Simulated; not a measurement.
## Scatterers in a linear Al chain

Which defect blocks the current most, and in which spin?

Calculated with an electronic-structure code; DFT PBEsol, plane waves, PAW; relaxation of a chain's period, in the first sound run; inputs show where later runs differ.

## (1) The structure

The cell holds 1 atom: 1 Al. Its edges and angles: a = 7.500 Å, b = 7.500 Å, c = 2.251 Å, α = 90.0°, β = 90.0°, γ = 90.0°. Vacuum lies along a and b. The structure's axis is c.

## (2) Relaxation of atoms and period

Band widths follow the bond lengths, so the chain is relaxed first. The atoms and the third cell vector are free; the box across stays fixed as vacuum. Moments are seeded so that a magnetic state can form if it lies lower. A Fermi-Dirac smearing is set since the result may be a metal. The pressure printed is a third of the stress's trace over the whole box, vacuum included; only the stress along the axis is relaxed.

File input.yaml:

```yaml
crystal:
  lattice:
    - [7.5, 0.0, 0.0]
    - [0.0, 7.5, 0.0]
    - [0.0, 0.0, 2.2506]
  atoms:
    - { symbol: Al, position: [0.5, 0.5, 0.0], spin: 0.5 }
magnetization:
  spin_polarized: true
kpoints:
  mp_grid: { grid: [1, 1, 36] }
scf:
  occupations: { method: fermi_dirac, width: 0.05 }
hamiltonian:
  xc: pbesol
relax:
  cell: { fix: [a, b, alpha, beta, gamma] }
  max_steps: 60
```

Started as:

```
$ dft run input.yaml --threads 4 --pin off --max-ram 8192MiB --backend cpu --events-out ev --progress --plain --runs-dir out
```

Numbers of over 12 decimals in the logs are rounded to 6 here.

Log:

```text
Engine: dft, x86_64-unknown-linux-gnu
Pseudopotentials: kind: paw
Pseudopotential: Al, paw, valence charge 3, recommended cutoff 420 eV (normal), Al.paw
Functional definition: PBEsol
  exchange = pbesol_x
  correlation = pbesol_c
Crystal: 1 atoms, lattice volume = 126.596 Å³
Basis set: ecut = 420 eV, 2463 PW (Γ), exchange–correlation on 108×108×32 points (8 copies of the dense FFT grid, shifted against one another)
Bands: 6, of which v1, the nominal top of the filled ones, is band 2 counted from 1 (1 counted from 0)
Symmetry: 16 space group operations
Space group: P4/mmm (ITA 123), of the structure as read, at distance tolerance 5.0e-5 Å
Magnetic group: BNS 123.339 (UNI 999), of the structure as read, at distance tolerance 5.0e-5 Å
k-points: 19 of 36
Non-local potential: Al, projectors of the file, l = 0: 2, l = 1: 2, l = 2: 1
PAW form: soft (Blöchl's): semilocal exchange-correlation on the pseudo side does not see the compensation charge
PAW frozen core: Al, regenerated for the run's functional, and the local potential with it (the file was generated under x = pbe(κ = 0.804, μ = 0.219515), c = pbe(β = 0.066725))
PAW one-centre angular grid: Al, 110 points (default); XC on 64 Gauss nodes
Initial density: superposition of atomic densities (neutral atoms: chi_scale 0, normalization atom)
Starting moments: Σ|m| = 0.5 μB on 1 of 1 site
Initial wavefunctions: pseudopotential atomic-orbital guess
Functional: x = pbesol(κ = 0.804, μ = 0.123457), c = pbesol(β = 0.046)
SCF iter   1: F=—  HF=-522.473986 eV  |F-HF|=—  |Δ(HF+E_count)|=         —  Δρ=1.09e-2 (↑8.54e-3 ↓1.09e-2)  dr2=6.74e-1  dr2_m=7.70e-3  M=0.272 μB ∫|m|=0.272 μB  β_m=0.30  ethr=3.10e-3  ⟨swp⟩=6.5  Hψ=2654  notcnv=0
preconditioner: auto → LDOS  [metal: Δε(μ)=0.101 eV  Ē_g=7.838 eV  σ=0.050 eV  W_gap=0.46  n_scr=8 (ndim 8)  ℏωp=5.5 eV  f_vac=0.381  D(μ)=1.31/eV (n_scr^D=8)]
spin=Collinear: LDOS preconditioning applied to the charge; magnetization (m = ρ↑ − ρ↓) channel mixes plain (no charge-response kernel on spin).
SCF iter   2: F=—  HF=-522.369585 eV  |F-HF|=—  |Δ(HF+E_count)|=   1.04e-1  Δρ=8.02e-3 (↑6.18e-3 ↓8.02e-3)  dr2=3.69e-1  dr2_m=4.81e-3  M=0.239 μB ∫|m|=0.239 μB  β_m=0.30  ethr=3.10e-3  ⟨swp⟩=2.0  Hψ=613  notcnv=0  defer=14
preconditioner: auto → none  [insulator: Δε(μ)=0.147 eV  Ē_g=7.956 eV  σ=0.050 eV  W_gap=0.63  n_scr=8 (ndim 8)  ℏωp=5.7 eV  f_vac=0.415  D(μ)=1.17/eV (n_scr^D=8)  ε∞_Penn≈1.5]
SCF iter   3: F=—  HF=-522.226652 eV  |F-HF|=—  |Δ(HF+E_count)|=   1.43e-1  Δρ=3.18e-3 (↑3.18e-3 ↓2.71e-3)  dr2=1.38e-2  dr2_m=2.98e-3  M=0.210 μB ∫|m|=0.210 μB  β_m=0.30  ethr=3.10e-3  ⟨swp⟩=2.3  Hψ=433  notcnv=0  defer=14
SCF iter   4: F=—  HF=-522.243627 eV  |F-HF|=—  |Δ(HF+E_count)|=   1.70e-2  Δρ=1.78e-3 (↑1.49e-3 ↓1.78e-3)  dr2=4.33e-3  dr2_m=1.75e-3  M=0.191 μB ∫|m|=0.192 μB  β_m=0.30  ethr=4.59e-4  ⟨swp⟩=2.5  Hψ=451  notcnv=0  defer=19
SCF iter   5: F=—  HF=-522.248219 eV  |F-HF|=—  |Δ(HF+E_count)|=   4.59e-3  Δρ=1.00e-3 (↑1.00e-3 ↓9.58e-4)  dr2=1.39e-5  dr2_m=1.11e-3  M=0.173 μB ∫|m|=0.175 μB  β_m=0.30  ethr=1.44e-4  ⟨swp⟩=3.0  Hψ=408  notcnv=0  defer=19
SCF iter   6: F=—  HF=-522.249570 eV  |F-HF|=—  |Δ(HF+E_count)|=   1.35e-3  Δρ=8.00e-4 (↑8.00e-4 ↓7.93e-4)  dr2=1.59e-6  dr2_m=7.36e-4  M=0.158 μB ∫|m|=0.160 μB  β_m=0.30  ethr=4.62e-7  ⟨swp⟩=2.2  Hψ=385  notcnv=0  defer=17
SCF iter   7: F=—  HF=-522.250541 eV  |F-HF|=—  |Δ(HF+E_count)|=   9.71e-4  Δρ=6.65e-4 (↑6.60e-4 ↓6.65e-4)  dr2=2.21e-7  dr2_m=5.10e-4  M=0.144 μB ∫|m|=0.145 μB  β_m=0.30  ethr=5.31e-8  ⟨swp⟩=2.1  Hψ=384  notcnv=0  defer=18
Mixer restart at iter 7: flushing history
spin-set hold released at iteration 7 (site moments contracting): the magnetisation degrees of freedom join the quasi-Newton model from the next iteration; the mixer history was flushed
SCF iter   8: F=—  HF=-522.251279 eV  |F-HF|=—  |Δ(HF+E_count)|=   7.38e-4  Δρ=5.64e-4 (↑5.64e-4 ↓5.64e-4)  dr2=1.09e-8  dr2_m=3.70e-4  M=0.130 μB ∫|m|=0.132 μB  β_m=0.42  ethr=7.35e-9  ⟨swp⟩=2.9  Hψ=328  notcnv=0  defer=18
SCF iter   9: F=—  HF=-522.253356 eV  |F-HF|=—  |Δ(HF+E_count)|=   2.08e-3  Δρ=3.08e-4 (↑3.08e-4 ↓3.07e-4)  dr2=1.20e-8  dr2_m=1.10e-4  M=0.076 μB ∫|m|=0.079 μB  β_m=0.70  ethr=3.64e-10  ⟨swp⟩=4.3  Hψ=477  notcnv=0  defer=18
SCF iter  10: F=—  HF=-522.254765 eV  |F-HF|=—  |Δ(HF+E_count)|=   1.41e-3  Δρ=5.77e-5 (↑3.88e-5 ↓5.77e-5)  dr2=1.11e-6  dr2_m=2.69e-6  M=0.002 μB ∫|m|=0.003 μB  β_m=0.78  ethr=3.64e-10  ⟨swp⟩=5.4  Hψ=696  notcnv=0  defer=18
SCF iter  11: F=—  HF=-522.254748 eV  |F-HF|=—  |Δ(HF+E_count)|=   1.69e-5  Δρ=1.54e-5 (↑1.54e-5 ↓1.41e-5)  dr2=5.49e-8  dr2_m=2.47e-7  M=0.003 μB ∫|m|=0.003 μB  β_m=0.77  ethr=3.64e-10  ⟨swp⟩=1.6  Hψ=729  notcnv=0
SCF iter  12: F=—  HF=-522.254750 eV  |F-HF|=—  |Δ(HF+E_count)|=   2.41e-6  Δρ=2.07e-6 (↑1.88e-6 ↓2.07e-6)  dr2=8.21e-10  dr2_m=4.47e-9  M=-0.000 μB ∫|m|=0.000 μB  β_m=0.86  ethr=3.64e-10  ⟨swp⟩=5.0  Hψ=567  notcnv=0
SCF iter  13: F=—  HF=-522.254750 eV  |F-HF|=—  |Δ(HF+E_count)|=   9.54e-9  Δρ=7.10e-7 (↑7.10e-7 ↓7.00e-7)  dr2=1.83e-12  dr2_m=5.76e-10  M=-0.000 μB ∫|m|=0.000 μB  β_m=0.93  ethr=2.74e-11  ⟨swp⟩=3.9  Hψ=492  notcnv=0
SCF iter  14: F=—  HF=-522.254750 eV  |F-HF|=—  |Δ(HF+E_count)|=   6.71e-9  Δρ=1.87e-7 (↑1.87e-7 ↓1.80e-7)  dr2=1.54e-12  dr2_m=3.90e-11  M=0.000 μB ∫|m|=0.000 μB  β_m=0.93  ethr=1.00e-12  ⟨swp⟩=3.2  Hψ=449  notcnv=0
SCF iter  15: F=-522.254750 eV  HF=-522.254750 eV  |F-HF|=2.27e-13  |Δ(HF+E_count)|=  3.83e-10  Δρ=3.90e-9 (↑3.77e-9 ↓3.90e-9)  dr2=5.74e-15  dr2_m=1.68e-14  M=-0.000 μB ∫|m|=0.000 μB  ethr=1.00e-12  ⟨swp⟩=2.7  Hψ=407  notcnv=0
WARN: the starting moments were not kept: the SCF closed with an absolute magnetisation of 6.3e-7 μB, where they sum to 0.5 μB in size (1 site). That is at most 0.1 of that sum. Measured as dr2_m measures the in/out step, that magnetisation stands 2.3e-14 eV from none, at or under the dr2_threshold of 1.0e-7 eV: it is no larger than a step whose dr2_m would equal this threshold. The system may hold no moment; this SC [...]
SCF 1 converged in 15 iterations: F = -522.254750 eV  dr2 = 5.74e-15
  greatest PAW one-centre occupation: 0.510 electrons in one spin orbital (limit 2), on the Al atom at site 0 (counted from 0), in its partial waves of l = 0
relax step   1: F+E_penalty+E_count = -522.25475026 eV  Δ(F+E_penalty+E_count) = +0.000e0 eV  max|allowed force component| = 0.000e0 eV/Å  Δτ_max = 0.0000 Å  P = +1.953 GPa  Ω = 126.596 Å³  fix = [a, b, alpha, beta, gamma]  reactions: a +0.199, b +0.199 GPa  (15 SCF iters, dr2 threshold 1.00e-7 eV, accepted)
Crystal: 1 atoms, lattice volume = 131.882 Å³
[...]
iter 5 did not close the SCF: its close was put off for a magnetic moment that had not settled (scf_convergence_deferred on its scf_iter line)
SCF iter   5: F=-522.390444 eV  HF=-522.390444 eV  |F-HF|=1.72e-7  |Δ(HF+E_count)|=   5.29e-7  Δρ=5.95e-6 (↑5.95e-6 ↓5.65e-6)  dr2=1.84e-9  dr2_m=4.11e-8  M=-0.002 μB ∫|m|=0.002 μB  β_m=0.86  ethr=3.33e-9  ⟨swp⟩=4.1  Hψ=527  notcnv=0
iter 6 did not close the SCF: its close was put off for a magnetic moment that had not settled (scf_convergence_deferred on its scf_iter line)
SCF iter   6: F=-522.390444 eV  HF=-522.390444 eV  |F-HF|=2.05e-8  |Δ(HF+E_count)|=   5.36e-7  Δρ=2.79e-6 (↑1.50e-6 ↓2.79e-6)  dr2=4.14e-9  dr2_m=5.21e-9  M=-0.001 μB ∫|m|=0.001 μB  β_m=0.93  ethr=6.15e-11  ⟨swp⟩=1.1  Hψ=708  notcnv=0
iter 7 did not close the SCF: its close was put off for a magnetic moment that had not settled (scf_convergence_deferred on its scf_iter line)
SCF iter   7: F=-522.390444 eV  HF=-522.390444 eV  |F-HF|=3.58e-9  |Δ(HF+E_count)|=   5.63e-8  Δρ=9.48e-7 (↑7.37e-7 ↓9.48e-7)  dr2=1.04e-10  dr2_m=8.64e-10  M=-0.000 μB ∫|m|=0.000 μB  β_m=0.96  ethr=6.15e-11  ⟨swp⟩=1.0  Hψ=694  notcnv=0
SCF iter   8: F=-522.390444 eV  HF=-522.390444 eV  |F-HF|=5.46e-12  |Δ(HF+E_count)|=   1.14e-8  Δρ=6.80e-8 (↑6.80e-8 ↓3.29e-8)  dr2=1.48e-11  dr2_m=6.07e-13  M=0.000 μB ∫|m|=0.000 μB  ethr=3.47e-12  ⟨swp⟩=1.0  Hψ=700  notcnv=0
the starting moments were not kept: the SCF closed with an absolute magnetisation of 5.7e-7 μB, where they sum to 0.5 μB in size (1 site). That is at most 0.1 of that sum. Measured as dr2_m measures the in/out step, that magnetisation stands 6.1e-14 eV from none, at or under the dr2_threshold of 1.0e-7 eV: it is no larger than a step whose dr2_m would equal this threshold.
SCF 3 converged in 8 iterations: F = -522.390444 eV  dr2 = 1.48e-11
  greatest PAW one-centre occupation: 0.489 electrons in one spin orbital (limit 2), on the Al atom at site 0 (counted from 0), in its partial waves of l = 0
relax step   3: F+E_penalty+E_count = -522.39044442 eV  Δ(F+E_penalty+E_count) = -1.851e-2 eV  max|allowed force component| = 0.000e0 eV/Å  Δτ_max = 0.0000 Å  P = +0.264 GPa  Ω = 134.587 Å³  energy of the carried Pulay correction = -4.507e-4 eV  fix = [a, b, alpha, beta, gamma]  reactions: a +0.195, b +0.195 GPa  (8 SCF iters, dr2 threshold 1.00e-7 eV, accepted)
[...]
relax step   4: F+E_penalty+E_count = -522.39144644 eV  Δ(F+E_penalty+E_count) = -1.002e-3 eV  max|allowed force component| = 0.000e0 eV/Å  Δτ_max = 0.0000 Å  P = +0.132 GPa  Ω = 135.417 Å³  energy of the carried Pulay correction = -4.962e-4 eV  fix = [a, b, alpha, beta, gamma]  reactions: a +0.195, b +0.195 GPa  (8 SCF iters, dr2 threshold 1.00e-7 eV, accepted)
Basis set: ecut = 420 eV, 2625 PW (Γ), exchange–correlation on 108×108×36 points (8 copies of the dense FFT grid, shifted against one another)
Initial wavefunctions: pseudopotential atomic-orbital guess (no wavefunctions were taken with the density)
iter 1 solved again at ethr=5.94e-7 eV; its pass at ethr=3.10e-3 eV (dr2=1.78e-5 eV) is discarded
SCF iter   1: F=—  HF=-522.392505 eV  |F-HF|=—  |Δ(HF+E_count)|=         —  Δρ=2.50e-5 (↑2.50e-5 ↓2.50e-5)  dr2=3.30e-7  dr2_m=5.27e-14  M=0.000 μB ∫|m|=0.000 μB  β_m=0.30  ethr=5.94e-7  ⟨swp⟩=2.6  Hψ=3308  notcnv=0
preconditioner: auto → none  [insulator: Δε(μ)=0.168 eV  Ē_g=7.126 eV  σ=0.050 eV  W_gap=0.69  n_scr=8 (ndim 8)  ℏωp=5.5 eV  f_vac=0.476  D(μ)=1.26/eV (n_scr^D=8)  ε∞_Penn≈1.6]
SCF iter   2: F=—  HF=-522.392509 eV  |F-HF|=—  |Δ(HF+E_count)|=   4.19e-6  Δρ=1.75e-5 (↑1.75e-5 ↓1.75e-5)  dr2=1.54e-7  dr2_m=3.52e-14  M=0.000 μB ∫|m|=0.000 μB  β_m=0.62  ethr=1.10e-8  ⟨swp⟩=2.1  Hψ=288  notcnv=0
SCF iter   3: F=—  HF=-522.392518 eV  |F-HF|=—  |Δ(HF+E_count)|=   8.98e-6  Δρ=9.68e-7 (↑9.68e-7 ↓9.68e-7)  dr2=5.64e-10  dr2_m=9.55e-15  M=0.000 μB ∫|m|=0.000 μB  β_m=0.66  ethr=5.14e-9  ⟨swp⟩=2.0  Hψ=294  notcnv=0
SCF iter   4: F=—  HF=-522.392516 eV  |F-HF|=—  |Δ(HF+E_count)|=   1.37e-6  Δρ=6.16e-8 (↑6.06e-8 ↓6.16e-8)  dr2=6.24e-11  dr2_m=6.04e-15  M=0.000 μB ∫|m|=0.000 μB  β_m=0.65  ethr=1.88e-11  ⟨swp⟩=3.0  Hψ=356  notcnv=0
SCF iter   5: F=-522.392516 eV  HF=-522.392516 eV  |F-HF|=4.39e-11  |Δ(HF+E_count)|=  1.70e-10  Δρ=2.54e-8 (↑2.43e-8 ↓2.54e-8)  dr2=8.37e-12  dr2_m=4.70e-15  M=0.000 μB ∫|m|=0.000 μB  ethr=1.00e-12  ⟨swp⟩=5.3  Hψ=604  notcnv=0
the starting moments were not kept: the SCF closed with an absolute magnetisation of 7.2e-7 μB, where they sum to 0.5 μB in size (1 site). That is at most 0.1 of that sum. Measured as dr2_m measures the in/out step, that magnetisation stands 3.4e-14 eV from none, at or under the dr2_threshold of 1.0e-11 eV: it is no larger than a step whose dr2_m would equal this threshold.
SCF 5 converged in 5 iterations: F = -522.392516 eV  dr2 = 8.37e-12
relax step   5: F+E_penalty+E_count = -522.39251630 eV  Δ(F+E_penalty+E_count) = -1.070e-3 eV  max|allowed force component| = 0.000e0 eV/Å  Δτ_max = 0.0000 Å  P = +0.142 GPa  Ω = 135.417 Å³  fix = [a, b, alpha, beta, gamma]  reactions: a +0.200, b +0.200 GPa  stress off target by 2.84e-2 GPa on what of the cell is left free  SCF on the basis re-selected at this cell (its energy is not comparable with the rows above)  (5 SCF iters)
basis re-selected at this cell: Δ(F+E_penalty+E_count) = -1.070e-3 eV, ΔP = +0.011 GPa vs the last step (what re-selecting the basis moved, of the pressure what is left beyond the Pulay correction that the steps carried, after the strain that the cell walked since its last selection, with what the two solves' SCF thresholds leave and, on support functions, any second-order correction that the steps lacked; it is no measure of the basis error at this ecutwfc). The dense FFT grid was sized anew with the basis: this SCF ran on 54×54×18 points, the steps before it on 54×54×16, so part of this shift can come from that change (see relax.cell in the input reference). [rest of the remark cut]
SCF converged after 5 iterations
Magnetization: 0.0000 μB (1.5000 up, 1.5000 down)
Absolute magnetization: 0.0000 μB (∫|ρ↑−ρ↓|, with the PAW one-centre terms)
Spin contamination: 0.0000 ħ² per cell (⟨S²⟩ above its minimum at these occupations)
Per-site moments (μB) at R_I (Å): [(1.1347801255103242e-7, 0.993058)]
Free energy (F): -522.392516 eV
Harris-Foulkes:  -522.392516 eV  (|F-HF|=4.39e-11)
Internal energy: -522.381586 eV  (E = F + TS)
E sigma→0 (E₀):  -522.387051 eV
Entropy (-TS):   -0.010930 eV (-10.930 meV/atom)
Fermi energy:    -2.551046 eV
--- Per-component energies (eV) ---
  E_band       = -16.757666
  E_kinetic    = 19.294251
  E_local      = -73.905530  (includes V_loc(G=0)·N_el)
  E_nonlocal   = 11.252113
  E_hartree    = 27.669656
  E_xc         = -36.273073
  E_vxc        = -25.007436  (∫ρ·V_xc dr)
  E_paw        = -454.820583  (= ΣΔE_a)
  E_vpaw       = -3.730348  (= ΣTr[D̂ρ^β])
  E_aug_tail   = -0.000002  (compensation charges beyond the density's cutoff)
  E_ewald      = -15.617556
  E_core_change = 0.019139  (= ΣΔE_core)
  E_smearing   = -0.010930  (= −TS)
  E_closure    = -0.000000  (closes the sum)
  Σ components = -522.392516   (vs F -522.392516, Δ=0.00e0)
--- Forces (eV/Å), atoms counted from 1 ---
  atom   1  Al     0.00000000    -0.00000000     0.00000000
  max |Σ_I F_I| component: 1.97e-31 eV/Å
--- Stress (GPa, compression-positive) ---
        0.199527       0.000000       0.000000
        0.000000       0.199527       0.000000
        0.000000       0.000000       0.028403
  P = ⅓ Tr σ = 0.1425 GPa (1.425 kbar)
--- Relaxed structure (4 steps of the walk, 4 accepted, 1 SCFs on fresh bases) ---
  F+E_penalty+E_count = -522.39251630 eV   max|allowed force component| = 0.000e0 eV/Å   (the final SCF, on the basis selected at the relaxed cell)
  cell:  # Å, volume = 135.4170 Å³
    - [7.5, 0.0, 0.0]
    - [0.0, 7.5, 0.0]
    - [0.0, 0.0, 2.407414]
  atoms:
    - { symbol: Al, position: [0.5, 0.5, 0.0] }
```

It took 2.6 s on 4 threads of AMD EPYC 9B14 (Zen 4), shared host; peak memory 0.4 GiB.

Step by step:

```
step  energy less that of the first step (eV)  largest force component (eV/Å)  pressure (GPa)  volume (Å³)
   1                                   0.0000                          0.0000            1.95       126.60
   2                                  -0.1172                          0.0000            0.75       131.88
   3                                  -0.1357                          0.0000            0.26       134.59
   4                                  -0.1367                          0.0000            0.13       135.42
  5*                                  -0.1378                          0.0000            0.14       135.42
```

Relaxation steps marked * repeat the geometry before them on a plane-wave basis chosen anew for their cell, so energy and pressure can jump there.

```
cell as run  before  after  change
      c (Å)   2.251  2.407  +7.0 %
```

The relaxed structure:

```cif
data_structure
_symmetry_space_group_name_H-M 'P 1'
_symmetry_Int_Tables_number 1
_cell_length_a 7.5000
_cell_length_b 7.5000
_cell_length_c 2.4074
_cell_angle_alpha 90.000
_cell_angle_beta 90.000
_cell_angle_gamma 90.000
_cell_volume 135.42
loop_
_atom_site_label
_atom_site_type_symbol
_atom_site_fract_x
_atom_site_fract_y
_atom_site_fract_z
_atom_site_occupancy
Al1 Al 0.50000 0.50000 0.00000 1
```

This step gave:

- energy at zero smearing: -522.3871 eV
- cell length along the wire: 2.407 Å

The cell's length comes to 2.407 Å with no moment.

(Part 1 of 6 ends here.)

[Logs are printed without paths, hosts, clocks, repeated set-up lines and the standing remarks that a program may print on its own settings, such as how far it seeks lower states.]

[Hosts, paths, dates, database ids (printed as entryN), source tags and the programs' standing remarks are cut or masked in the printed files.]
